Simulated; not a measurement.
# Squeezing and shearing antifluorite-type Na2S, size series (96 atoms), part 3 of 3

How stiff is antifluorite-type Na2S, size series (96 atoms), and how do its levels respond to strain?

Kohn-Sham DFT, PBE, PAW (set soft_2), plane waves.

The cell: 32 S and 64 Na. The Brillouin zone is sampled at Γ only.

So far. Step 10 (Stretched by 1 % along x): The relaxation converged after 2 steps, 0 eV below its start, with a largest force component of 0.0035 eV/Å. Step 10 (Stretched by 1 % along x): Stretched by 1 % along x: the energy stands 0.0381 eV above that of the reference, at a pressure of -0.276 GPa.

### 11. Compressed by 1 % along x

The relaxed cell is strained along x alone, which gives the stiffness along x and its coupling to y and z.

File input.yaml:

```yaml
crystal:
  lattice:
    - [13.00613, 0.00136, -0.00057]
    - [0.00135, 13.13703, 0.00014]
    - [-0.00056, 0.00014, 13.13691]
  atoms:
    [... the 96 atom lines of step 4 ...]
kpoints:
  mp_grid: { grid: [1, 1, 1] }
hamiltonian:
  xc: pbe
scf:
  occupations: { method: fixed }
output:
  forces: true
  eigenvalues: true
  stress: true
relax:
  f_tol: 0.05
  max_steps: 70
```

Command:

```bash
> dft run input.yaml --threads 4 --pin off --max-ram 8192MiB --backend cpu --events-out ev --progress --plain --runs-dir out
```

Numbers of over 12 decimals in the logs are rounded to 6 here.

Log:

```text
[...]
Crystal: 96 atoms, lattice volume = 2244.598 Å³
Basis set: ecut = 420 eV, 43775 PW (Γ), exchange–correlation on 180×180×180 points (8 copies of the dense FFT grid, shifted against one another)
Bands: 480, of which v1, the nominal top of the filled ones, is band 384 counted from 1 (383 counted from 0)
Symmetry: 1 space group operations
[...]
k-points: 1
[...]
SCF iter   1: F=—  HF=-124100.423056 eV  |F-HF|=—  |Δ(HF+E_count)|=         —  Δρ=7.00e-4  dr2=2.40e-2  ethr=1.77e-3  ⟨swp⟩=4.0  Hψ=1404  notcnv=0  defer=92
[...]
SCF iter   6: F=-124100.377453 eV  HF=-124100.377453 eV  |F-HF|=3.95e-7  |Δ(HF+E_count)|=   1.00e-5  Δρ=1.63e-6  dr2=7.45e-8  ethr=3.63e-10  ⟨swp⟩=3.0  Hψ=1608  notcnv=0
SCF 1 converged in 6 iterations: F = -124100.377453 eV  dr2 = 7.45e-8
[...]
relax step   1: F+E_penalty+E_count = -124100.37745332 eV  Δ(F+E_penalty+E_count) = +0.000e0 eV  max|allowed force component| = 3.711e-3 eV/Å  Δτ_max = 0.0000 Å  (6 SCF iters, dr2 threshold 6.25e-5 eV, accepted)
[...]
SCF iter   3: F=-124100.377453 eV  HF=-124100.377453 eV  |F-HF|=5.20e-8  |Δ(HF+E_count)|=   1.80e-7  Δρ=5.11e-7  dr2=1.10e-8  ethr=4.93e-12  ⟨swp⟩=2.0  Hψ=1123  notcnv=0
SCF 2 converged in 3 iterations: F = -124100.377453 eV  dr2 = 1.10e-8
relax step   2: F+E_penalty+E_count = -124100.37745339 eV  Δ(F+E_penalty+E_count) = -7.606e-8 eV  max|allowed force component| = 3.710e-3 eV/Å  Δτ_max = 0.0000 Å  (3 SCF iters, accepted)
SCF converged after 3 iterations
Free energy (F): -124100.377453 eV
[...]
Internal energy: -124100.377453 eV  (E = F + TS)
E sigma→0 (E₀):  -124100.377453 eV
Fermi energy:    2.036212 eV
[...]
--- Forces (eV/Å), atoms counted from 1 ---
  atom   1  S     -0.00065058     0.00036408    -0.00004454
  atom   2  Na    -0.00062731     0.00141897     0.00040661
  atom   3  Na     0.00204754     0.00167434    -0.00188913
  atom   4  S     -0.00036602     0.00118703     0.00078271
  atom   5  Na     0.00197266     0.00193922    -0.00055386
  atom   6  Na     0.00101550     0.00034963     0.00178539
  atom   7  S      0.00074139     0.00029891     0.00035704
  atom   8  Na     0.00062303     0.00167412     0.00138191
  atom   9  Na    -0.00026860     0.00001859     0.00065897
  atom  10  S     -0.00063691     0.00098397    -0.00174945
  atom  11  Na     0.00278801    -0.00126649     0.00158047
  atom  12  Na     0.00043445     0.00308079     0.00022342
  atom  13  S      0.00026321    -0.00078683     0.00103439
  atom  14  Na     0.00197428     0.00024387    -0.00020238
[...]
atom  95  Na     0.00118035     0.00010862     0.00085611
  atom  96  Na     0.00018310    -0.00106881     0.00114196
  max |Σ_I F_I| component: 8.77e-6 eV/Å
--- Stress (GPa, compression-positive) ---
        0.545380      -0.004032       0.001729
       -0.004032       0.156857      -0.000450
        0.001729      -0.000450       0.157218
  P = ⅓ Tr σ = 0.2865 GPa (2.865 kbar)
--- Band table (eV) ---
[...]
--- Relaxed structure (2 steps of the walk, 2 accepted, 0 SCFs on fresh bases) ---
  F+E_penalty+E_count = -124100.37745339 eV   max|allowed force component| = 3.710e-3 eV/Å
  atoms:
    - { symbol: S, position: [0.00028, 0.00052, 4.9999999999999996e-5] }
    - { symbol: Na, position: [0.125270, 0.125460, 0.125050] }
    - { symbol: Na, position: [0.37512, 0.37546, 0.375230] }
    - { symbol: S, position: [0.00023, 0.25043, 0.250140] }
[...]
- { symbol: Na, position: [0.6253, 0.62576, 0.875130] }
```

Elapsed: 54 s, on 4 threads of Arm Neoverse V2, shared host; peak memory 2.9 GiB.

The relaxation converged after 2 steps, 0 eV below its start, with a largest force component of 0.0037 eV/Å.

Compressed by 1 % along x: the energy stands 0.0381 eV above that of the reference, at a pressure of 0.286 GPa.

### 12. Sheared by 2 % in xy

A shear of the relaxed cell gives the modulus that volume changes can't reach.

input.yaml, the sections that differ from step 11:

```yaml
crystal:
  lattice:
    - [13.13752, 0.13274, -0.00057]
    - [0.13273, 13.13704, 0.00014]
    - [-0.00057, 0.00013, 13.13691]
  atoms:
    [... the 96 atom lines of step 4 ...]
# kpoints, hamiltonian, scf, output, relax: as in step 11
```

Log:

```text
[...]
Crystal: 96 atoms, lattice volume = 2267.043 Å³
Basis set: ecut = 420 eV, 44215 PW (Γ), exchange–correlation on 180×180×180 points (8 copies of the dense FFT grid, shifted against one another)
Bands: 480, of which v1, the nominal top of the filled ones, is band 384 counted from 1 (383 counted from 0)
Symmetry: 1 space group operations
[...]
k-points: 1
[...]
SCF iter   1: F=—  HF=-124100.403239 eV  |F-HF|=—  |Δ(HF+E_count)|=         —  Δρ=6.46e-4  dr2=2.06e-2  ethr=1.77e-3  ⟨swp⟩=4.0  Hψ=1404  notcnv=0  defer=92
[...]
SCF iter   5: F=—  HF=-124100.358629 eV  |F-HF|=—  |Δ(HF+E_count)|=   1.14e-4  Δρ=9.02e-6  dr2=2.64e-6  ethr=8.14e-9  ⟨swp⟩=15.0  Hψ=3052  notcnv=0
SCF iter   6: F=-124100.358639 eV  HF=-124100.358639 eV  |F-HF|=4.09e-7  |Δ(HF+E_count)|=   9.88e-6  Δρ=1.54e-6  dr2=6.87e-8  ethr=3.43e-10  ⟨swp⟩=3.0  Hψ=1545  notcnv=0
SCF 1 converged in 6 iterations: F = -124100.358639 eV  dr2 = 6.87e-8
[...]
relax step   1: F+E_penalty+E_count = -124100.35863945 eV  Δ(F+E_penalty+E_count) = +0.000e0 eV  max|allowed force component| = 2.772e-2 eV/Å  Δτ_max = 0.0000 Å  (6 SCF iters, dr2 threshold 6.25e-5 eV, accepted)
[...]
SCF iter   3: F=-124100.358640 eV  HF=-124100.358639 eV  |F-HF|=3.97e-8  |Δ(HF+E_count)|=   1.98e-7  Δρ=4.85e-7  dr2=8.63e-9  ethr=4.55e-12  ⟨swp⟩=1.0  Hψ=1000  notcnv=0
SCF 2 converged in 3 iterations: F = -124100.358640 eV  dr2 = 8.63e-9
relax step   2: F+E_penalty+E_count = -124100.35863953 eV  Δ(F+E_penalty+E_count) = -7.899e-8 eV  max|allowed force component| = 2.772e-2 eV/Å  Δτ_max = 0.0000 Å  (3 SCF iters, accepted)
SCF converged after 3 iterations
Free energy (F): -124100.358640 eV
[...]
Internal energy: -124100.358640 eV  (E = F + TS)
E sigma→0 (E₀):  -124100.358640 eV
Fermi energy:    1.984149 eV
[...]
Σ components = -124100.358640   (vs F -124100.358640, Δ=0.00e0)
--- Forces (eV/Å), atoms counted from 1 ---
  atom   1  S     -0.00060622     0.00040153    -0.00004639
  atom   2  Na    -0.00074693     0.00140845    -0.02372864
  atom   3  Na     0.00190654     0.00135442     0.02225418
  atom   4  S     -0.00032095     0.00123335     0.00104233
[...]
atom  96  Na     0.00025622    -0.00090563     0.02528341
  max |Σ_I F_I| component: 2.44e-5 eV/Å
--- Stress (GPa, compression-positive) ---
        0.012172      -0.399480       0.001705
       -0.399480       0.013581      -0.000516
        0.001705      -0.000516       0.013371
  P = ⅓ Tr σ = 0.0130 GPa (0.130 kbar)
--- Band table (eV) ---
[...]
--- Relaxed structure (2 steps of the walk, 2 accepted, 0 SCFs on fresh bases) ---
  F+E_penalty+E_count = -124100.35863953 eV   max|allowed force component| = 2.772e-2 eV/Å
  atoms:
    - { symbol: S, position: [0.00028, 0.00052, 5.0000000000000016e-5] }
    - { symbol: Na, position: [0.125270, 0.125460, 0.125050] }
    - { symbol: Na, position: [0.375120, 0.375460, 0.375230] }
    - { symbol: S, position: [0.00023, 0.250430, 0.250140] }
[...]
- { symbol: Na, position: [0.625300, 0.625760, 0.875130] }
```

Run time: 52 s. Hardware: 4 threads; peak memory 2.9 GiB.

The relaxation converged after 2 steps, 1.0e-6 eV below its start, with a largest force component of 0.028 eV/Å.

Sheared by 2 % in xy: the energy stands 0.0569 eV above that of the reference, at a pressure of 0.0130 GPa.

### 13. Pressure against volume

Atoms are relaxed at each volume, in the scaled cell.

```tsv
volume change (%)	volume (Å³/atom)	energy change (meV/atom)	pressure (GPa)	largest move on relaxing (Å)	bonds	gap (eV)
-10	21.256	24.89	3.71	0.00	256	2.81
-6	22.200	8.29	1.98	0.00	256	2.65
-3	22.909	1.96	0.91	0.00	256	2.54
+0	23.617	0.00	0.00	-	256	2.44
+3	24.326	1.77	-0.78	0.00	256	2.35
+6	25.034	6.74	-1.45	0.00	256	2.26
```

### 14. Uniaxial strain and shear

Stress (GPa, compression positive) less that of the relaxed cell, atoms relaxed:

```tsv
strain	xx	yy	zz	xy	energy change (meV/atom)
stretched by 1 % along x	-0.534	-0.145	-0.145	0.000	0.40
compressed by 1 % along x	0.547	0.157	0.157	0.000	0.40
sheared by 2 % in xy	0.014	0.014	0.013	-0.395	0.59
```

### 15. Findings

The bulk modulus, from the slope of pressure against ln V over the three points nearest the relaxed volume, is 28.2 GPa; a quadratic over all points gives a pressure derivative of about 4.6. The gap goes from 2.81 eV at the smallest volume to 2.26 eV at the largest, -3.3 eV per unit of ln V by a straight line, on the run's k-points. In the Cartesian axes of the cell, finite differences give C11 = 54.0, C12 = 15.1, C13 = 15.1 and C66 = 19.8 GPa (the shear of 2 % is the engineering strain, εxy = 0.01). The mean of C11, C12 and C13, which equals the bulk modulus in a cubic or isotropic solid, is 28.1 GPa: it agrees with the bulk modulus within 10 %.

Caveats: Strains are finite and relaxations stop at the force tolerance of the input, which can leave moduli too stiff; they are those of a static cell at zero temperature. Volumes are changed with the cell's shape held, so in an anisotropic solid the modulus lies over the one under free hydrostatic load. The program notes that the SCF threshold of the relaxations is loose for the stress.

The DFT runs together took 9 min of wall time.

[Logs are printed without paths, hosts, clocks, repeated set-up lines and the standing remarks that a program may print on its own settings, such as how far it seeks lower states.]

[Hosts, paths, dates, database ids (printed as entryN), source tags and the programs' standing remarks are cut or masked in the printed files.]
